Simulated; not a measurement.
# Is HfInB in the AlB2 type a stable metal?

Question: is the lattice of HfInB in the AlB2 type stable, and if so, what are its coupling constant and resistivity?

Main program and level: unnamed code; DFT LDA, scalar-relativistic, plane waves, PAW; PAW set soft_1.

The structure was built from a prototype and need not be the compound's stable phase.

## 1. The structure

It takes space group P-6m2 (No. 187, hexagonal). The conventional cell has a = 3.938 Å, b = 3.938 Å, c = 4.135 Å, α = 90.00°, β = 90.00°, γ = 120.00°. Nearest to Hf lie 6 B at 3.07 Å and 6 In at 3.07 Å. Nearest to B lie 3 In at 2.27 Å and 6 Hf at 3.07 Å. Nearest to In lie 3 B at 2.27 Å and 6 Hf at 3.07 Å. Farther neighbours are not listed.

## 2. Rough relaxation

Large forces or a large pressure at the start call for a first relaxation with loose thresholds.

Contents of input.yaml:

```yaml
crystal:
  lattice:
    - [3.93834, 0.0, 0.0]
    - [-1.96917, 3.4107, 0.0]
    - [0.0, 0.0, 4.13526]
  atoms:
    - { symbol: Hf, position: [0.0, 0.0, 0.0] }
    - { symbol: B, position: [0.33333333, 0.66666667, 0.5] }
    - { symbol: In, position: [0.66666667, 0.33333333, 0.5] }
kpoints:
  mp_grid: { grid: [6, 6, 6] }
hamiltonian:
  xc: lda
  pseudopotentials: { kind: paw, paw: { folder: soft_1 }, xc_functional: pbe }
scf:
  occupations: { method: gaussian, width: 0.1 }
output:
  forces: true
  stress: true
  eigenvalues: true
relax:
  adjacent_minimum: "off"
  f_tol: 0.05
  max_steps: 80
  cell: { stress_tol: 0.5 }
```

Run with:

```bash
dft run input.yaml --threads 4 --pin off --max-ram 12288MiB --backend cpu --events-out ev --progress --plain --runs-dir out
```

Numbers of over 12 decimals in the logs are rounded to 6 here.

The log of the run:

```text
The last accepted step is kept in <dir> (removed where the run ends without a failure and the disk answers)
Engine: dft, x86_64-unknown-linux-gnu
Pseudopotentials: kind: paw
Pseudopotential: Hf, paw, valence charge 26, recommended cutoff 420 eV (normal), soft_1/Hf.paw
Pseudopotential: B, paw, valence charge 3, recommended cutoff 420 eV (normal), soft_1/B.paw
Pseudopotential: In, paw, valence charge 13, recommended cutoff 420 eV (normal), soft_1/In.paw
Functional definition: SPW92
  exchange = slater_x
  correlation = pw_c
Crystal: 3 atoms, lattice volume = 55.547 Å³
Basis set: ecut = 420 eV, 1105 PW (Γ)
Bands: 26, of which v1, the nominal top of the filled ones, is band 21 counted from 1 (20 counted from 0)
Symmetry: 12 space group operations
Space group: P-6m2 (ITA 187), of the structure as read, at distance tolerance 3.8e-5 Å
k-points: 28 of 216 (time reversal used)
Non-local potential: Hf, projectors of the file, l = 0: 3, l = 1: 2, l = 2: 2, l = 3: 3
Non-local potential: B, projectors of the file, l = 0: 2, l = 1: 2, l = 2: 1
Non-local potential: In, projectors of the file, l = 0: 2, l = 1: 2, l = 2: 2, l = 3: 1
PAW form: soft (Blöchl's): semilocal exchange-correlation on the pseudo side does not see the compensation charge
PAW frozen core: Hf, regenerated for the run's functional, and the local potential with it (the file was generated under x = pbe(κ = 0.804, μ = 0.219515), c = pbe(β = 0.066725))
PAW frozen core: B, regenerated for the run's functional, and the local potential with it (the file was generated under x = pbe(κ = 0.804, μ = 0.219515), c = pbe(β = 0.066725))
PAW frozen core: In, regenerated for the run's functional, and the local potential with it (the file was generated under x = pbe(κ = 0.804, μ = 0.219515), c = pbe(β = 0.066725))
PAW one-centre angular grid: Hf, 590 points (default); XC on 64 Gauss nodes
PAW one-centre angular grid: B, 110 points (default); XC on 64 Gauss nodes
PAW one-centre angular grid: In, 590 points (default); XC on 64 Gauss nodes
Initial density: superposition of atomic densities (chi_scale 0.1, normalization cell, long waves kept (reshape's long-wave potential 0.00 eV rms))
Initial wavefunctions: pseudopotential atomic-orbital guess
Functional: x = slater, c = lda
SCF iter   1: F=—  HF=-21083.760971 eV  |F-HF|=—  |Δ(HF+E_count)|=         —  Δρ=4.74e-2  dr2=1.98e0  ethr=3.10e-3  ⟨swp⟩=5.0  Hψ=2711  notcnv=0
preconditioner: auto → Resta (q_TF=auto, 2.604 Å⁻¹)  ε∞=6.3  [insulator: Δε(μ)=0.422 eV  Ē_g=12.566 eV  σ=0.100 eV  W_gap=0.77  n_scr=20 (ndim 8)  ℏωp=29.1 eV  f_vac=0.000  D(μ)=0.55/eV (n_scr^D=0)  ε∞_Penn≈6.3]
SCF iter   2: F=—  HF=-21083.166239 eV  |F-HF|=—  |Δ(HF+E_count)|=   5.95e-1  Δρ=1.91e-2  dr2=2.18e-1  ethr=3.10e-3  ⟨swp⟩=2.1  Hψ=1547  notcnv=0  defer=22
SCF iter   3: F=—  HF=-21083.126968 eV  |F-HF|=—  |Δ(HF+E_count)|=   3.93e-2  Δρ=7.94e-3  dr2=2.61e-2  ethr=5.20e-4  ⟨swp⟩=2.0  Hψ=1283  notcnv=0  defer=22
SCF iter   4: F=—  HF=-21083.125289 eV  |F-HF|=—  |Δ(HF+E_count)|=   1.68e-3  Δρ=1.78e-3  dr2=1.89e-3  ethr=6.21e-5  ⟨swp⟩=2.0  Hψ=1066  notcnv=0  defer=22
SCF iter   5: F=—  HF=-21083.123022 eV  |F-HF|=—  |Δ(HF+E_count)|=   2.27e-3  Δρ=5.75e-4  dr2=1.96e-4  ethr=4.51e-6  ⟨swp⟩=2.0  Hψ=1296  notcnv=0  defer=22
SCF iter   6: F=—  HF=-21083.122990 eV  |F-HF|=—  |Δ(HF+E_count)|=   3.16e-5  Δρ=1.25e-4  dr2=8.52e-6  ethr=4.67e-7  ⟨swp⟩=2.0  Hψ=1265  notcnv=0  defer=22
SCF iter   7: F=—  HF=-21083.122971 eV  |F-HF|=—  |Δ(HF+E_count)|=   1.92e-5  Δρ=3.67e-5  dr2=7.35e-7  ethr=2.03e-8  ⟨swp⟩=2.2  Hψ=958  notcnv=0  defer=22
SCF iter   8: F=—  HF=-21083.122970 eV  |F-HF|=—  |Δ(HF+E_count)|=   4.05e-7  Δρ=8.74e-6  dr2=4.31e-8  ethr=2.38e-10  ⟨swp⟩=9.1  Hψ=3509  notcnv=0
SCF iter   9: F=-21083.122970 eV  HF=-21083.122970 eV  |F-HF|=7.66e-9  |Δ(HF+E_count)|=   2.05e-9  Δρ=2.73e-6  dr2=4.83e-9  ethr=1.03e-10  ⟨swp⟩=4.0  Hψ=2457  notcnv=0
SCF 1 converged in 9 iterations: F = -21083.122970 eV  dr2 = 4.83e-9
  greatest PAW one-centre occupation: 0.998 electrons in one spin orbital (limit 2), on the Hf atom at site 0 (counted from 0), in its partial waves of l = 3
relax step   1: F+E_penalty+E_count = -21083.12297041 eV  Δ(F+E_penalty+E_count) = +0.000e0 eV  max|allowed force component| = 1.203e-16 eV/Å  Δτ_max = 0.0000 Å  P = -17.765 GPa  Ω = 55.547 Å³  (9 SCF iters, dr2 threshold 1.00e-7 eV, accepted)
Crystal: 3 atoms, lattice volume = 50.043 Å³
Basis set: ecut = 420 eV, 961 PW (Γ)
Initial density: handed on by an earlier stage of this run
Initial wavefunctions: those handed on with the density
iter 1 solved again at ethr=1.12e-4 eV; its pass at ethr=3.10e-3 eV (dr2=4.70e-2 eV) is discarded
SCF iter   1: F=—  HF=-21083.660040 eV  |F-HF|=—  |Δ(HF+E_count)|=         —  Δρ=7.44e-3  dr2=4.73e-2  ethr=1.12e-4  ⟨swp⟩=1.9  Hψ=4160  notcnv=0
preconditioner: auto → Resta (q_TF=auto, 2.650 Å⁻¹)  ε∞=5.1  [insulator: Δε(μ)=0.340 eV  Ē_g=16.493 eV  σ=0.100 eV  W_gap=0.75  n_scr=20 (ndim 8)  ℏωp=33.2 eV  f_vac=0.000  D(μ)=0.51/eV (n_scr^D=0)  ε∞_Penn≈5.1]
SCF iter   2: F=—  HF=-21083.644884 eV  |F-HF|=—  |Δ(HF+E_count)|=   1.52e-2  Δρ=3.12e-3  dr2=7.92e-3  ethr=1.12e-4  ⟨swp⟩=2.0  Hψ=1228  notcnv=0
SCF iter   3: F=—  HF=-21083.641838 eV  |F-HF|=—  |Δ(HF+E_count)|=   3.05e-3  Δρ=8.45e-4  dr2=3.48e-4  ethr=1.89e-5  ⟨swp⟩=2.4  Hψ=1248  notcnv=0
SCF iter   4: F=—  HF=-21083.641701 eV  |F-HF|=—  |Δ(HF+E_count)|=   1.37e-4  Δρ=3.43e-4  dr2=5.49e-5  ethr=8.29e-7  ⟨swp⟩=2.0  Hψ=1315  notcnv=0
SCF iter   5: F=—  HF=-21083.641633 eV  |F-HF|=—  |Δ(HF+E_count)|=   6.80e-5  Δρ=1.11e-4  dr2=4.36e-6  ethr=1.31e-7  ⟨swp⟩=2.0  Hψ=1315  notcnv=0
SCF iter   6: F=-21083.641632 eV  HF=-21083.641632 eV  |F-HF|=1.04e-7  |Δ(HF+E_count)|=   7.23e-7  Δρ=1.68e-5  dr2=1.05e-7  ethr=7.14e-10  ⟨swp⟩=5.5  Hψ=4304  notcnv=0
SCF 2 converged in 6 iterations: F = -21083.641632 eV  dr2 = 1.05e-7
relax step   2: F+E_penalty+E_count = -21083.64163225 eV  Δ(F+E_penalty+E_count) = -5.187e-1 eV  max|allowed force component| = 1.804e-16 eV/Å  Δτ_max = 0.0000 Å  P = -9.230 GPa  Ω = 50.043 Å³  energy of the carried Pulay correction = +1.342e-3 eV  (6 SCF iters, dr2 threshold 3.00e-7 eV, accepted)
Crystal: 3 atoms, lattice volume = 46.493 Å³
Basis set: ecut = 420 eV, 901 PW (Γ)
iter 1 solved again at ethr=6.76e-5 eV; its pass at ethr=3.10e-3 eV (dr2=2.84e-2 eV) is discarded
SCF iter   1: F=—  HF=-21083.833264 eV  |F-HF|=—  |Δ(HF+E_count)|=         —  Δρ=5.97e-3  dr2=2.88e-2  ethr=6.76e-5  ⟨swp⟩=2.0  Hψ=5023  notcnv=0
preconditioner: auto → Resta (q_TF=auto, 2.682 Å⁻¹)  ε∞=5.2  [insulator: Δε(μ)=0.301 eV  Ē_g=16.777 eV  σ=0.100 eV  W_gap=0.73  n_scr=20 (ndim 8)  ℏωp=34.4 eV  f_vac=0.000  D(μ)=0.56/eV (n_scr^D=0)  ε∞_Penn≈5.2]
SCF iter   2: F=—  HF=-21083.824014 eV  |F-HF|=—  |Δ(HF+E_count)|=   9.25e-3  Δρ=3.04e-3  dr2=7.12e-3  ethr=6.76e-5  ⟨swp⟩=2.0  Hψ=991  notcnv=0
SCF iter   3: F=—  HF=-21083.821442 eV  |F-HF|=—  |Δ(HF+E_count)|=   2.57e-3  Δρ=6.79e-4  dr2=1.25e-4  ethr=1.70e-5  ⟨swp⟩=2.0  Hψ=1213  notcnv=0
SCF iter   4: F=—  HF=-21083.821458 eV  |F-HF|=—  |Δ(HF+E_count)|=   1.57e-5  Δρ=3.81e-4  dr2=5.98e-5  ethr=2.98e-7  ⟨swp⟩=3.0  Hψ=1765  notcnv=0
SCF iter   5: F=—  HF=-21083.821374 eV  |F-HF|=—  |Δ(HF+E_count)|=   8.38e-5  Δρ=1.09e-4  dr2=4.38e-6  ethr=1.42e-7  ⟨swp⟩=3.0  Hψ=1602  notcnv=0
SCF iter   6: F=—  HF=-21083.821372 eV  |F-HF|=—  |Δ(HF+E_count)|=   2.34e-6  Δρ=4.17e-5  dr2=7.20e-7  ethr=1.04e-8  ⟨swp⟩=2.9  Hψ=1488  notcnv=0
SCF iter   7: F=-21083.821371 eV  HF=-21083.821371 eV  |F-HF|=2.98e-8  |Δ(HF+E_count)|=   2.89e-7  Δρ=9.98e-6  dr2=3.54e-8  ethr=7.14e-10  ⟨swp⟩=8.0  Hψ=4321  notcnv=0
SCF 3 converged in 7 iterations: F = -21083.821371 eV  dr2 = 3.54e-8
relax step   3: F+E_penalty+E_count = -21083.82137121 eV  Δ(F+E_penalty+E_count) = -1.797e-1 eV  max|allowed force component| = 7.710e-17 eV/Å  Δτ_max = 0.0000 Å  P = -0.809 GPa  Ω = 46.493 Å³  energy of the carried Pulay correction = +2.270e-3 eV  (7 SCF iters, dr2 threshold 3.00e-7 eV, accepted)
[...]
relax step   4: F+E_penalty+E_count = -21083.83842522 eV  Δ(F+E_penalty+E_count) = -1.705e-2 eV  max|allowed force component| = 1.557e-16 eV/Å  Δτ_max = 0.0000 Å  P = +0.581 GPa  Ω = 45.772 Å³  energy of the carried Pulay correction = +2.449e-3 eV  (7 SCF iters, dr2 threshold 3.00e-7 eV, accepted)
[...]
relax step   5: F+E_penalty+E_count = -21083.83983540 eV  Δ(F+E_penalty+E_count) = -1.410e-3 eV  max|allowed force component| = 2.467e-17 eV/Å  Δτ_max = 0.0000 Å  P = -0.079 GPa  Ω = 46.023 Å³  energy of the carried Pulay correction = +2.383e-3 eV  (5 SCF iters, dr2 threshold 3.00e-7 eV, accepted)
Initial wavefunctions: pseudopotential atomic-orbital guess (no wavefunctions were taken with the density)
iter 1 solved again at ethr=1.73e-8 eV; its pass at ethr=3.10e-3 eV (dr2=7.27e-6 eV) is discarded
SCF iter   1: F=—  HF=-21083.838419 eV  |F-HF|=—  |Δ(HF+E_count)|=         —  Δρ=1.26e-4  dr2=1.05e-6  ethr=1.73e-8  ⟨swp⟩=4.0  Hψ=5282  notcnv=0
preconditioner: auto → Resta (q_TF=auto, 2.687 Å⁻¹)  ε∞=5.2  [insulator: Δε(μ)=0.131 eV  Ē_g=16.874 eV  σ=0.100 eV  W_gap=0.57  n_scr=20 (ndim 8)  ℏωp=34.6 eV  f_vac=0.000  D(μ)=0.47/eV (n_scr^D=0)  ε∞_Penn≈5.2]
SCF iter   2: F=—  HF=-21083.838419 eV  |F-HF|=—  |Δ(HF+E_count)|=   6.31e-7  Δρ=9.03e-5  dr2=1.58e-6  ethr=2.51e-9  ⟨swp⟩=3.0  Hψ=1472  notcnv=0
SCF iter   3: F=—  HF=-21083.838419 eV  |F-HF|=—  |Δ(HF+E_count)|=   2.72e-7  Δρ=4.43e-5  dr2=2.33e-7  ethr=2.51e-9  ⟨swp⟩=2.0  Hψ=1314  notcnv=0
SCF iter   4: F=—  HF=-21083.838419 eV  |F-HF|=—  |Δ(HF+E_count)|=   2.48e-8  Δρ=1.66e-5  dr2=3.32e-8  ethr=5.55e-10  ⟨swp⟩=2.6  Hψ=1246  notcnv=0
SCF iter   5: F=-21083.838419 eV  HF=-21083.838419 eV  |F-HF|=1.89e-10  |Δ(HF+E_count)|=  5.20e-10  Δρ=3.44e-6  dr2=1.63e-9  ethr=7.14e-12  ⟨swp⟩=3.7  Hψ=3358  notcnv=0
SCF 6 converged in 5 iterations: F = -21083.838419 eV  dr2 = 1.63e-9
relax step   6: F+E_penalty+E_count = -21083.83841861 eV  Δ(F+E_penalty+E_count) = +1.417e-3 eV  max|allowed force component| = 2.544e-17 eV/Å  Δτ_max = 0.0000 Å  P = -0.102 GPa  Ω = 46.023 Å³  stress off target by 1.35e-1 GPa  SCF on the basis re-selected at this cell (its energy is not comparable with the rows above)  (5 SCF iters)
basis re-selected at this cell: Δ(F+E_penalty+E_count) = +1.417e-3 eV, ΔP = -0.023 GPa vs the last step (what re-selecting the basis moved, of the pressure what is left beyond the Pulay correction that the steps carried, after the strain that the cell walked since its last selection, with what the two solves' SCF thresholds leave and, on support functions, any second-order correction that the steps lacked; it is no measure of the basis error at this ecutwfc). The dense FFT grid was sized anew with the basis: this SCF ran on 27×27×25 points, the steps before it on 27×27×30, so part of this shift can come from that change (see relax.cell in the input reference). [rest of the remark cut]
SCF converged after 5 iterations
Free energy (F): -21083.838419 eV
Harris-Foulkes:  -21083.838419 eV  (|F-HF|=1.89e-10)
Internal energy: -21083.836078 eV  (E = F + TS)
E sigma→0 (E₀):  -21083.837248 eV
Entropy (-TS):   -0.002340 eV (-0.780 meV/atom)
Fermi energy:    16.816694 eV
--- Per-component energies (eV) ---
  E_band       = 18.947354
  E_kinetic    = 680.687748
  E_local      = -7658.379017  (includes V_loc(G=0)·N_el)
  E_nonlocal   = 409.919722
  E_hartree    = 3658.899063
  E_xc         = -440.492387
  E_vxc        = -386.031545  (∫ρ·V_xc dr)
  E_paw        = -11594.335089  (= ΣΔE_a)
  E_vpaw       = -345.049901  (= ΣTr[D̂ρ^β])
  E_aug_tail   = 0.000188  (compensation charges beyond the density's cutoff)
  E_ewald      = -6142.923763
  E_core_change = 2.787457  (= ΣΔE_core)
  E_smearing   = -0.002340  (= −TS)
  E_closure    = 0.000000  (closes the sum)
  Σ components = -21083.838419   (vs F -21083.838419, Δ=0.00e0)
--- Forces (eV/Å), atoms counted from 1 ---
  atom   1  Hf    -0.00000000     0.00000000     0.00000000
  atom   2  B      0.00000000     0.00000000     0.00000000
  atom   3  In     0.00000000     0.00000000     0.00000000
  max |Σ_I F_I| component: 3.47e-17 eV/Å
--- Stress (GPa, compression-positive) ---
       -0.086168       0.000000       0.000000
        0.000000      -0.086168       0.000000
        0.000000       0.000000      -0.134584
  P = ⅓ Tr σ = -0.1023 GPa (-1.023 kbar)
--- Band table (eV; the first three rows and the last of 28) ---
  k-point 0: bands = [... 17 lower, 14.4524, 14.4524, 15.2406, 15.8477, 18.1498, 18.7819, 18.7819, 19.9360, ... 1 higher]
  k-point 1: bands = [... 17 lower, 13.5515, 14.7704, 14.7704, 16.7498, 17.7457, 17.7457, 18.6232, 20.2144, ... 1 higher]
  k-point 2: bands = [... 17 lower, 11.2804, 15.6664, 15.6664, 16.7919, 16.7919, 18.2055, 18.8786, 18.8786, ... 1 higher]
  k-point 27: bands = [... 17 lower, 9.4924, 12.6525, 13.9463, 13.9875, 18.5757, 20.0423, 20.2783, 20.9686, ... 1 higher]
--- Relaxed structure (5 steps of the walk, 5 accepted, 1 SCFs on fresh bases) ---
  F+E_penalty+E_count = -21083.83841861 eV   max|allowed force component| = 2.544e-17 eV/Å   (the final SCF, on the basis selected at the relaxed cell)
  cell:  # Å, volume = 46.0226 Å³
    - [3.825820, 0, 0.0]
    - [-1.912910, 3.313257, 0.0]
    - [0.0, 0.0, 3.630710]
  atoms:
    - { symbol: Hf, position: [0, 0, 0.0] }
    - { symbol: B, position: [0.333333, 0.666667, 0.500000] }
    - { symbol: In, position: [0.666667, 0.333333, 0.500000] }
```

Elapsed: 21 s, on 4 threads of Intel Xeon Platinum 8488C (Sapphire Rapids), shared host; peak memory 0.54 GiB.

The steps of the relaxation:

```csv
step,energy less that of the first step (eV),largest force component (eV/Å),pressure (GPa),volume (Å³)
1,0.0000,0.0000,-17.76,55.55
2,-0.5187,0.0000,-9.23,50.04
3,-0.6984,0.0000,-0.81,46.49
4,-0.7155,0.0000,0.58,45.77
5,-0.7169,0.0000,-0.08,46.02
6*,-0.7154,0.0000,-0.10,46.02
```

Relaxation steps marked * repeat the geometry before them on a plane-wave basis chosen anew for their cell, so energy and pressure can jump there.

Forces are held to the 12 operations that the run works with; a distortion that breaks them can't arise in this run.

```csv
cell as run,before,after,change
a (Å),3.938,3.826,-2.9 %
b (Å),3.938,3.826,-2.9 %
c (Å),4.135,3.631,-12.2 %
volume (Å³/atom),18.52,15.34,-17.1 %
```

Final coordinates:

```cif
data_structure
_symmetry_space_group_name_H-M 'P 1'
_symmetry_Int_Tables_number 1
_cell_length_a 3.8258
_cell_length_b 3.8258
_cell_length_c 3.6307
_cell_angle_alpha 90.000
_cell_angle_beta 90.000
_cell_angle_gamma 120.000
_cell_volume 46.02
loop_
_atom_site_label
_atom_site_type_symbol
_atom_site_fract_x
_atom_site_fract_y
_atom_site_fract_z
_atom_site_occupancy
Hf1 Hf 0.00000 0.00000 0.00000 1
B2 B 0.33333 0.66667 0.50000 1
In3 In 0.66667 0.33333 0.50000 1
```

This step gave:

```
pressure          : -0.1023 GPa
volume per atom   : 15.34 Å³/atom
metallic on mesh  : yes
gap on the k-mesh : 0 eV
```

The largest force is now zero by symmetry and the largest stress component 0.13 GPa.

## 3. Relaxing cell and atoms

Lattice constant and positions set the bands and the force constants, so the cell is relaxed first.

input.yaml, the sections that differ from step 2:

```yaml
crystal:
  lattice:
    - [3.8258198113, 0.0, 0.0]
    - [-1.9129099056, 3.3132571469, 0.0]
    - [0.0, 0.0, 3.630710176]
  atoms:
    - { symbol: Hf, position: [0.0, 0.0, 0.0] }
    - { symbol: B, position: [0.3333333333, 0.6666666667, 0.5] }
    - { symbol: In, position: [0.6666666667, 0.3333333333, 0.5] }
kpoints:
  mp_grid: { grid: [9, 9, 8] }
relax:
  adjacent_minimum: "off"
  f_tol: 0.005
  max_steps: 80
  cell: { stress_tol: 0.05 }
# hamiltonian, scf, output: as in step 2
```

The log of the run:

```text
[the first part of the log is left out]
  E_paw        = -11594.344346  (= ΣΔE_a)
  E_vpaw       = -345.083121  (= ΣTr[D̂ρ^β])
  E_aug_tail   = 0.000187  (compensation charges beyond the density's cutoff)
  E_ewald      = -6144.444419
  E_core_change = 2.787457  (= ΣΔE_core)
  E_smearing   = -0.001931  (= −TS)
  E_closure    = 0.000000  (closes the sum)
  Σ components = -21083.840082   (vs F -21083.840082, Δ=0.00e0)
[...]
--- Stress (GPa, compression-positive) ---
        0.000629      -0.000000       0.000000
        0.000000       0.000629       0.000000
        0.000000       0.000000      -0.001829
  P = ⅓ Tr σ = -0.0002 GPa (-0.002 kbar)
--- Band table (eV; the first three rows and the last of 60) ---
[...]
--- Relaxed structure (3 steps of the walk, 2 accepted, 1 SCFs on fresh bases) ---
[...]
cell:  # Å, volume = 45.9853 Å³
    - [3.825928, -2.886826247388168e-11, 0]
    - [-1.912964, 3.313351, 0]
    - [0, 0, 3.627563]
  atoms:
    - { symbol: Hf, position: [0, 0, 0] }
    - { symbol: B, position: [0.333333, 0.666667, 0.500000] }
    - { symbol: In, position: [0.666667, 0.333333, 0.500000] }
```

Elapsed: 20 s, on 4 threads; peak memory 0.59 GiB.

Little changed from the start: no atom moved by 0.005 Å and no cell edge by 0.1 %.

Numbers from this step:

| Quantity | Value |
| --- | --- |
| pressure | -1.91e-4 GPa |
| volume per atom | 15.33 Å³/atom |

The largest force is now zero by symmetry and the largest stress component 0.0018 GPa.

## 4. Relaxing tightly for phonons

No force is left; the cell is relaxed once more with another smearing and tight thresholds.

input.yaml, the sections that differ from step 3:

```yaml
crystal:
  lattice:
    - [3.8259281103, 0.0, 0.0]
    - [-1.9129640551, 3.3133509366, 0.0]
    - [0.0, 0.0, 3.6275632295]
  atoms:
    - { symbol: Hf, position: [0.0, 0.0, 0.0] }
    - { symbol: B, position: [0.3333333333, 0.6666666667, 0.5] }
    - { symbol: In, position: [0.6666666667, 0.3333333333, 0.5] }
scf:
  occupations: { method: methfessel_paxton, width: 0.2 }
relax:
  adjacent_minimum: "off"
  f_tol: 0.001
  max_steps: 60
  cell: { stress_tol: 0.01 }
# kpoints, hamiltonian, output: as in step 3
```

The log of the run:

```text
[the first part of the log is left out]
  E_paw        = -11594.344175  (= ΣΔE_a)
  E_vpaw       = -345.082276  (= ΣTr[D̂ρ^β])
  E_aug_tail   = 0.000187  (compensation charges beyond the density's cutoff)
  E_ewald      = -6144.460991
  E_core_change = 2.787457  (= ΣΔE_core)
  E_smearing   = 0.001265  (= −TS)
  E_closure    = 0.000000  (closes the sum)
  Σ components = -21083.838747   (vs F -21083.838747, Δ=0.00e0)
[...]
--- Stress (GPa, compression-positive) ---
       -0.000849       0.000000       0.000000
        0.000000      -0.000849      -0.000000
        0.000000      -0.000000      -0.000687
  P = ⅓ Tr σ = -0.0008 GPa (-0.008 kbar)
--- Band table (eV; the first three rows and the last of 60) ---
[...]
--- Relaxed structure (3 steps of the walk, 3 accepted, 1 SCFs on fresh bases) ---
[...]
cell:  # Å, volume = 45.9854 Å³
    - [3.825774, -2.886626997368471e-11, 0]
    - [-1.912887, 3.313218, 0]
    - [0, 0, 3.627860]
  atoms:
    - { symbol: Hf, position: [0, 0, 0] }
    - { symbol: B, position: [0.333333, 0.666667, 0.500000] }
    - { symbol: In, position: [0.666667, 0.333333, 0.500000] }
```

It took 16 s on 4 threads; peak memory 0.57 GiB; 59 s of CPU time.

Little changed from the start: no atom moved by 0.005 Å and no cell edge by 0.1 %.

This step gave:

* pressure: -7.95e-4 GPa

The largest force is now zero by symmetry and the largest stress component 8.5e-4 GPa, small enough for phonons.

[end of part 1 of 3]

[Logs are printed without paths, hosts, clocks, repeated set-up lines and the standing remarks that a program may print on its own settings, such as how far it seeks lower states.]

[Hosts, paths, dates, database ids (printed as entryN), source tags and the programs' standing remarks are cut or masked in the printed files.]
